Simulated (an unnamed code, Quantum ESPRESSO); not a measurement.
# Mode couplings of NiPt in the L10 ordering in a second program, part 2 of 4

Each step names its level of theory.

So far. Step 2 (Tight relaxation): The largest force is now zero by symmetry and the largest stress component 0.0048 GPa. Step 3 (Ground state with pw.x): With these potentials, mesh and smearing the cell is at -1.5 GPa. The relaxed cell has a = 2.679, c = 3.578 Å (conventional setting).

The structure was built from a prototype and need not be the compound's stable phase.

## Step 4: Phonons and couplings with ph.x: Fermi–Dirac smearing of 0.1 eV

Level of this step: DFT PBEsol, scalar-relativistic, plane waves, GBRV ultrasoft pseudopotentials (Quantum ESPRESSO).

ph.x gives each mode's frequency and linewidth; λ of a mode follows from Gaussian double-delta sums over the k mesh, here at four widths.

The input, ph.in:

```
phonons and couplings
 &inputph
    prefix='x',
    outdir='./tmp',
    tr2_ph=1.0d-15,
    fildyn='x.dyn',
    fildvscf='dvscf',
    ldisp=.true.,
    nq1=2,
    nq2=2,
    nq3=2,
    electron_phonon='simple',
    el_ph_ngauss=0,
    el_ph_sigma=0.00734986,
    el_ph_nsigma=4,
    alpha_mix(1)=0.5,
    amass(1)=58.6934,
    amass(2)=195.084,
 /
```

Launch:

```bash
> OMP_NUM_THREADS=1 mpirun -n 4 ph.x -nk 4 -in ph.in > ph.x.log
```

What it wrote:

```text
[banner, memory and clock lines left out]
Program PHONON v.7.5

     ./tmp/x.save/

     IMPORTANT: XC functional enforced from input :
     Exchange-correlation= PBESOL
                           (   1   4  10   8   0   0   0)
     Any further DFT definition will be discarded
     Please, verify this is what you really want

     G-vector sticks info

     Check: negative core charge=   -0.000006

     negative rho (up, down):  8.652E-02 8.652E-02
     Reading collected, re-writing distributed wavefunctions in ./tmp/

     Dynamical matrices for ( 2, 2, 2)  uniform grid of q-points
     (   6 q-points):
       N         xq(1)         xq(2)         xq(3)
       1   0.000000000   0.000000000   0.000000000
       2   0.000000000   0.000000000  -0.374373308
       3   0.000000000  -0.500000000   0.000000000
       4   0.000000000  -0.500000000  -0.374373308
       5  -0.500000000  -0.500000000   0.000000000
       6  -0.500000000  -0.500000000  -0.374373308

     Number and degeneracy of irreps per q-point
       N         xq(1)         xq(2)         xq(3)   N irreps
       1   0.000000000   0.000000000   0.000000000       4
        1   1   2   2
       2   0.000000000   0.000000000  -0.374373308       4
        1   2   1   2
       3   0.000000000  -0.500000000   0.000000000       6
     No degeneracy
       4   0.000000000  -0.500000000  -0.374373308       6
     No degeneracy
       5  -0.500000000  -0.500000000   0.000000000       4
        1   1   2   2
       6  -0.500000000  -0.500000000  -0.374373308       4
        1   2   1   2

     Saving dvscf to file. Distribute only q points, not irreducible representations.

     Calculation of q =    0.0000000   0.0000000   0.0000000

     phonons and couplings

     bravais-lattice index     =            6
     lattice parameter (alat)  =       5.0630  a.u.
     unit-cell volume          =     173.3323 (a.u.)^3
     number of atoms/cell      =            2
     number of atomic types    =            2
     kinetic-energy cut-off    =      52.0000  Ry
     charge density cut-off    =     416.0000  Ry
     convergence threshold     =      1.0E-15
     beta                      =       0.5000
     number of iterations used =            4
     Exchange-correlation= PBESOL
                           (   1   4  10   8   0   0   0)

     celldm(1)=    5.06296  celldm(2)=    0.00000  celldm(3)=    1.33557
     celldm(4)=    0.00000  celldm(5)=    0.00000  celldm(6)=    0.00000

     crystal axes: (cart. coord. in units of alat)
               a(1) = (  1.0000  0.0000  0.0000 )
               a(2) = (  0.0000  1.0000  0.0000 )
               a(3) = (  0.0000  0.0000  1.3356 )

     reciprocal axes: (cart. coord. in units 2 pi/alat)
               b(1) = (  1.0000  0.0000  0.0000 )
               b(2) = (  0.0000  1.0000  0.0000 )
               b(3) = (  0.0000  0.0000  0.7487 )

     Atoms inside the unit cell:

     Cartesian axes

     site n.  atom      mass           positions (alat units)
        1  Ni     58.6934   tau(    1) = (    0.00000    0.00000    0.00000  )
        2  Pt    195.0840   tau(    2) = (    0.50000    0.50000    0.66778  )

     Computing dynamical matrix for
                    q = (   0.0000000   0.0000000   0.0000000 )

     17 Sym.Ops. (with q -> -q+G )

     G cutoff =  270.1116  (  24855 G-vectors)     FFT grid: ( 36, 36, 45)
     G cutoff =  135.0558  (   8811 G-vectors)  smooth grid: ( 24, 24, 32)

     number of k points=   120  Fermi-Dirac smearing, width (Ry)=  0.0073

     PseudoPot. # 1 for Ni read from file:
     ./pseudo/Ni.upf
     Pseudo is Ultrasoft + core correction, Zval = 18.0
     Using radial grid of  865 points,  6 beta functions with:
                l(1) =   0
                l(2) =   0
                l(3) =   1
                l(4) =   1
                l(5) =   2
                l(6) =   2
     Q(r) pseudized with 10 coefficients,  rinner =    0.980   0.980   0.980
                                                       0.980   0.980

     PseudoPot. # 2 for Pt read from file:
     ./pseudo/Pt.upf
     Pseudo is Ultrasoft + core correction, Zval = 16.0
     Using radial grid of  985 points,  6 beta functions with:
                l(1) =   0
                l(2) =   0
                l(3) =   1
                l(4) =   1
                l(5) =   2
                l(6) =   2
     Q(r) pseudized with  8 coefficients,  rinner =    1.300   1.300   1.300
                                                       1.300   1.300

     Mode symmetry, D_4h(4/mmm) point group:

     Atomic displacements:
     There are    4 irreducible representations

     Representation     1      1 modes -  To be done

     Representation     2      1 modes -  To be done

     Representation     3      2 modes -  To be done

     Representation     4      2 modes -  To be done

     Alpha used in Ewald sum =   2.8000

     negative rho (up, down):  8.652E-02 8.652E-02

     Representation #   1 mode #   1

     Self-consistent Calculation

     Pert. #  1: Fermi energy shift (Ry) =     0.0000E+00     0.0000E+00

      thresh= 1.000E-02 alpha_mix =  0.500 |ddv_scf|^2 =  1.430E-04

     Pert. #  1: Fermi energy shift (Ry) =     0.0000E+00     0.0000E+00

      thresh= 1.196E-03 alpha_mix =  0.500 |ddv_scf|^2 =  9.236E-06

     Pert. #  1: Fermi energy shift (Ry) =     0.0000E+00     0.0000E+00

      thresh= 3.039E-04 alpha_mix =  0.500 |ddv_scf|^2 =  5.658E-07

     Pert. #  1: Fermi energy shift (Ry) =     0.0000E+00     0.0000E+00

      thresh= 7.522E-05 alpha_mix =  0.500 |ddv_scf|^2 =  3.490E-09

     Pert. #  1: Fermi energy shift (Ry) =     0.0000E+00     0.0000E+00

      thresh= 5.908E-06 alpha_mix =  0.500 |ddv_scf|^2 =  2.677E-11

     Pert. #  1: Fermi energy shift (Ry) =     0.0000E+00     0.0000E+00

      thresh= 5.174E-07 alpha_mix =  0.500 |ddv_scf|^2 =  2.200E-12

     Pert. #  1: Fermi energy shift (Ry) =     0.0000E+00     0.0000E+00

      thresh= 1.483E-07 alpha_mix =  0.500 |ddv_scf|^2 =  5.038E-14

     Pert. #  1: Fermi energy shift (Ry) =     0.0000E+00     0.0000E+00

      thresh= 2.245E-08 alpha_mix =  0.500 |ddv_scf|^2 =  4.213E-16

     End of self-consistent calculation

     Convergence has been achieved

     Representation #   2 mode #   2

     Self-consistent Calculation

     Pert. #  1: Fermi energy shift (Ry) =     0.0000E+00     0.0000E+00

      thresh= 1.000E-02 alpha_mix =  0.500 |ddv_scf|^2 =  7.264E-05

     Pert. #  1: Fermi energy shift (Ry) =     0.0000E+00     0.0000E+00

      thresh= 8.523E-04 alpha_mix =  0.500 |ddv_scf|^2 =  6.290E-06

     Pert. #  1: Fermi energy shift (Ry) =     0.0000E+00     0.0000E+00

[...]
Q(r) pseudized with  8 coefficients,  rinner =    1.300   1.300   1.300
                                                       1.300   1.300

     atomic species   valence    mass     pseudopotential
     Ni               18.00    58.69340     Ni( 1.00)
     Pt               16.00   195.08400     Pt( 1.00)

     Starting magnetic structure
     atomic species   magnetization
     Ni              0.042
     Pt              0.022

     16 Sym. Ops., with inversion, found

   Cartesian axes

     site n.     atom                  positions (alat units)
         1        Ni     tau(   1) = (   0.0000000   0.0000000   0.0000000  )
         2        Pt     tau(   2) = (   0.5000000   0.5000000   0.6677827  )

     number of k points=   120  Fermi-Dirac smearing, width (Ry)=  0.0073

     Number of k-points >= 100: set verbosity='high' to print them.

     Dense  grid:    24855 G-vectors     FFT dimensions: (  36,  36,  45)

     Smooth grid:     8811 G-vectors     FFT dimensions: (  24,  24,  32)

     Check: negative core charge=   -0.000006

     The potential is recalculated from file :
     ./tmp/_ph0/x.q_6/x.save/charge-density

     negative rho (up, down):  8.652E-02 8.652E-02
     Starting wfcs are   25 atomic +    2 random wfcs

     Band Structure Calculation
     Davidson diagonalization with overlap

     ethr =  2.94E-11,  avg # of iterations = 14.0

     End of band structure calculation

     Number of k-points >= 100: set verbosity='high' to print the bands.

     the Fermi energy is    20.6537 ev

     Writing config to output data dir ./tmp/_ph0/x.q_6/x.save/ :
     XML data file

     phonons and couplings

     bravais-lattice index     =            6
     lattice parameter (alat)  =       5.0630  a.u.
     unit-cell volume          =     173.3323 (a.u.)^3
     number of atoms/cell      =            2
     number of atomic types    =            2
     kinetic-energy cut-off    =      52.0000  Ry
     charge density cut-off    =     416.0000  Ry
     convergence threshold     =      1.0E-15
     beta                      =       0.5000
     number of iterations used =            4
     Exchange-correlation= PBESOL
                           (   1   4  10   8   0   0   0)

     celldm(1)=    5.06296  celldm(2)=    0.00000  celldm(3)=    1.33557
     celldm(4)=    0.00000  celldm(5)=    0.00000  celldm(6)=    0.00000

     crystal axes: (cart. coord. in units of alat)
               a(1) = (  1.0000  0.0000  0.0000 )
               a(2) = (  0.0000  1.0000  0.0000 )
               a(3) = (  0.0000  0.0000  1.3356 )

     reciprocal axes: (cart. coord. in units 2 pi/alat)
               b(1) = (  1.0000  0.0000  0.0000 )
               b(2) = (  0.0000  1.0000  0.0000 )
               b(3) = (  0.0000  0.0000  0.7487 )

     Atoms inside the unit cell:

     Cartesian axes

     site n.  atom      mass           positions (alat units)
        1  Ni     58.6934   tau(    1) = (    0.00000    0.00000    0.00000  )
        2  Pt    195.0840   tau(    2) = (    0.50000    0.50000    0.66778  )

     Computing dynamical matrix for
                    q = (  -0.5000000  -0.5000000  -0.3743733 )

     17 Sym.Ops. (with q -> -q+G )

     G cutoff =  270.1116  (  24855 G-vectors)     FFT grid: ( 36, 36, 45)
     G cutoff =  135.0558  (   8811 G-vectors)  smooth grid: ( 24, 24, 32)

     number of k points=   240  Fermi-Dirac smearing, width (Ry)=  0.0073

     PseudoPot. # 1 for Ni read from file:
     ./pseudo/Ni.upf
     Pseudo is Ultrasoft + core correction, Zval = 18.0
     Using radial grid of  865 points,  6 beta functions with:
[...]
l(5) =   2
                l(6) =   2
     Q(r) pseudized with 10 coefficients,  rinner =    0.980   0.980   0.980
                                                       0.980   0.980

     PseudoPot. # 2 for Pt read from file:
     ./pseudo/Pt.upf
     Pseudo is Ultrasoft + core correction, Zval = 16.0
     Using radial grid of  985 points,  6 beta functions with:
                l(1) =   0
                l(2) =   0
                l(3) =   1
                l(4) =   1
                l(5) =   2
                l(6) =   2
     Q(r) pseudized with  8 coefficients,  rinner =    1.300   1.300   1.300
                                                       1.300   1.300

     Mode symmetry, D_4h(4/mmm) point group:

     Atomic displacements:
     There are    4 irreducible representations

     Representation     1      1 modes -  To be done

     Representation     2      2 modes -  To be done

     Representation     3      1 modes -  To be done

     Representation     4      2 modes -  To be done

     Alpha used in Ewald sum =   2.8000

     negative rho (up, down):  8.652E-02 8.652E-02

     Representation #   1 mode #   1

     Self-consistent Calculation

[...]
End of self-consistent calculation

     Convergence has been achieved

     Representation #   2 modes #   2   3

     Self-consistent Calculation

[...]
End of self-consistent calculation

     Convergence has been achieved

     Representation #   3 mode #   4

     Self-consistent Calculation

[...]
End of self-consistent calculation

     Convergence has been achieved

     Representation #   4 modes #   5   6

     Self-consistent Calculation

      thresh= 1.000E-02 alpha_mix =  0.500 |ddv_scf|^2 =  3.172E-05

      thresh= 5.632E-04 alpha_mix =  0.500 |ddv_scf|^2 =  4.745E-07

      thresh= 6.888E-05 alpha_mix =  0.500 |ddv_scf|^2 =  4.906E-08

      thresh= 2.215E-05 alpha_mix =  0.500 |ddv_scf|^2 =  3.248E-10

      thresh= 1.802E-06 alpha_mix =  0.500 |ddv_scf|^2 =  3.006E-12

      thresh= 1.734E-07 alpha_mix =  0.500 |ddv_scf|^2 =  7.254E-14

      thresh= 2.693E-08 alpha_mix =  0.500 |ddv_scf|^2 =  8.932E-15

      thresh= 9.451E-09 alpha_mix =  0.500 |ddv_scf|^2 =  3.584E-17

     End of self-consistent calculation

     Convergence has been achieved

     Number of q in the star =    1
     List of q in the star:
          1  -0.500000000  -0.500000000  -0.374373308

     Diagonalizing the dynamical matrix

     q = (   -0.500000000  -0.500000000  -0.374373308 )

 **************************************************************************
     freq (    1) =       3.084457 [THz] =     102.886402 [cm-1]
     freq (    2) =       5.495308 [THz] =     183.303746 [cm-1]
     freq (    3) =       5.495308 [THz] =     183.303746 [cm-1]
     freq (    4) =       5.754357 [THz] =     191.944701 [cm-1]
     freq (    5) =       5.754357 [THz] =     191.944701 [cm-1]
     freq (    6) =       6.474612 [THz] =     215.969809 [cm-1]
 **************************************************************************

     Mode symmetry, D_4h(4/mmm) point group:

     freq (   1-   1) =        102.9  [cm-1]   --> B_2g X_3  M_3
     freq (   2-   3) =        183.3  [cm-1]   --> E_g  X_5  M_5
     freq (   4-   5) =        191.9  [cm-1]   --> E_u  X_5' M_5'
     freq (   6-   6) =        216.0  [cm-1]   --> A_2u X_4' M_4'

     Gaussian Broadening:   0.007 Ry, ngauss=   0
     DOS = 26.660562 states/spin/Ry/Unit Cell at Ef= 20.635976 eV
     double delta at Ef =462.803528
[...]
Gaussian Broadening:   0.015 Ry, ngauss=   0
     DOS = 27.257820 states/spin/Ry/Unit Cell at Ef= 20.646223 eV
     double delta at Ef =**********
[...]
Gaussian Broadening:   0.022 Ry, ngauss=   0
     DOS = 26.211103 states/spin/Ry/Unit Cell at Ef= 20.661561 eV
     double delta at Ef =**********
[...]
lambda(    5)=  0.0659   gamma=   54.59 GHz
     lambda(    6)=  0.0521   gamma=   54.67 GHz

     Gaussian Broadening:   0.029 Ry, ngauss=   0
     DOS = 24.384558 states/spin/Ry/Unit Cell at Ef= 20.682274 eV
     double delta at Ef =**********
     lambda(    1)=  0.1361   gamma=   30.14 GHz
     lambda(    2)=  0.0227   gamma=   15.93 GHz
     lambda(    3)=  0.0227   gamma=   15.93 GHz
     lambda(    4)=  0.0676   gamma=   52.16 GHz
     lambda(    5)=  0.0676   gamma=   52.16 GHz
     lambda(    6)=  0.0513   gamma=   50.04 GHz
```

Hardware: 4 MPI ranks of Arm Neoverse V2, shared host.

This step gave:

| Property | Result |
| --- | --- |
| highest frequency, solved or plainly interpolated | 262.9 cm⁻¹ |
| omega log against width | 14.74, 15.58, 15.85, 15.89 meV, at widths 0.1 to 0.4 eV |

As ph.x prints them, no sum rule imposed; at the zone centre the sum is no linewidth. Double-delta sums:

```tsv
q1	q2	q3	star	mode	omega (meV)	lambda_q, sigma 0.1 eV	lambda_q, sigma 0.2 eV	lambda_q, sigma 0.3 eV	lambda_q, sigma 0.4 eV	half width at sigma 0.2 (meV)
0	0	0	1	1	-0.8107	0	0	0	0	8.27e-5
0	0	0	1	2	-0.7035	0	0	0	0	8.27e-5
0	0	0	1	3	-0.7035	0	0	0	0	8.27e-5
0	0	0	1	4	23.18	0.0131	0.0482	0.0485	0.0441	0.1632
0	0	0	1	5	23.18	0.0131	0.0482	0.0485	0.0441	0.1632
0	0	0	1	6	30.75	0.0023	0.0145	0.0192	0.021	0.08639
0	0	-0.5	1	1	10.37	0.0159	0.0407	0.0413	0.0385	0.02754
0	0	-0.5	1	2	10.37	0.0159	0.0407	0.0413	0.0385	0.02754
0	0	-0.5	1	3	16.35	0.0094	0.0245	0.0269	0.0256	0.04127
0	0	-0.5	1	4	19.85	0.0405	0.0695	0.0632	0.0567	0.1723
0	0	-0.5	1	5	19.85	0.0405	0.0695	0.0632	0.0567	0.1723
0	0	-0.5	1	6	30.09	0.0082	0.0249	0.0286	0.0273	0.1419
0	-0.5	0	2	1	10.09	0.2656	0.1405	0.1143	0.1035	0.09012
0	-0.5	0	2	2	13.61	0.1998	0.0904	0.0663	0.0577	0.1053
0	-0.5	0	2	3	20.02	0.0709	0.1008	0.0875	0.0761	0.2544
0	-0.5	0	2	4	24.38	0.0295	0.0212	0.0177	0.0156	0.07916
0	-0.5	0	2	5	26.08	0.0775	0.0617	0.051	0.0455	0.264
0	-0.5	0	2	6	27.07	0.0343	0.0253	0.0265	0.0286	0.1169
0	-0.5	-0.5	2	1	8.301	0.0977	0.1179	0.1203	0.1254	0.05112
0	-0.5	-0.5	2	2	11.66	0.0712	0.0627	0.0573	0.0535	0.05364
0	-0.5	-0.5	2	3	17.9	0.0394	0.0301	0.0271	0.0276	0.06063
0	-0.5	-0.5	2	4	20.62	0.0098	0.0174	0.0222	0.0243	0.04653
0	-0.5	-0.5	2	5	28.84	0.0106	0.0158	0.0179	0.0193	0.08288
0	-0.5	-0.5	2	6	32.6	0.0058	0.0086	0.009	0.0092	0.05753
-0.5	-0.5	0	1	1	14.29	0.2348	0.1382	0.1007	0.0858	0.1778
-0.5	-0.5	0	1	2	18.99	0.1193	0.0694	0.0596	0.0542	0.1576
-0.5	-0.5	0	1	3	18.99	0.1193	0.0694	0.0596	0.0542	0.1576
-0.5	-0.5	0	1	4	28.49	0.014	0.0168	0.0175	0.0179	0.0859
-0.5	-0.5	0	1	5	29.09	0.0308	0.024	0.0246	0.0244	0.1277
-0.5	-0.5	0	1	6	29.09	0.0308	0.024	0.0246	0.0244	0.1277
-0.5	-0.5	-0.5	1	1	12.76	0.1646	0.1799	0.1565	0.1361	0.1842
-0.5	-0.5	-0.5	1	2	22.73	0.013	0.0192	0.0212	0.0227	0.06228
-0.5	-0.5	-0.5	1	3	22.73	0.013	0.0192	0.0212	0.0227	0.06228
-0.5	-0.5	-0.5	1	4	23.8	0.0153	0.0535	0.0659	0.0676	0.1906
-0.5	-0.5	-0.5	1	5	23.8	0.0153	0.0535	0.0659	0.0676	0.1906
-0.5	-0.5	-0.5	1	6	26.78	0.0054	0.0417	0.0521	0.0513	0.188
```

Mean over the q mesh without its centre; few wavevectors enter, so none of the widths can be taken as converged. The coupling constant λ, lambda by Gaussian width:

```tsv
Gaussian width (eV)	coupling constant λ, lambda
0.100	0.39
0.200	0.338
0.300	0.310
0.400	0.292
```

λ runs from 0.39 at 0.1 eV to 0.292 at 0.4 eV.

(Continued in part 3 of 4.)

[Logs are printed without paths, hosts, clocks, repeated set-up lines and the standing remarks that a program may print on its own settings, such as how far it seeks lower states.]

[Hosts, paths, dates, database ids (printed as entryN), source tags and the programs' standing remarks are cut or masked in the printed files.]
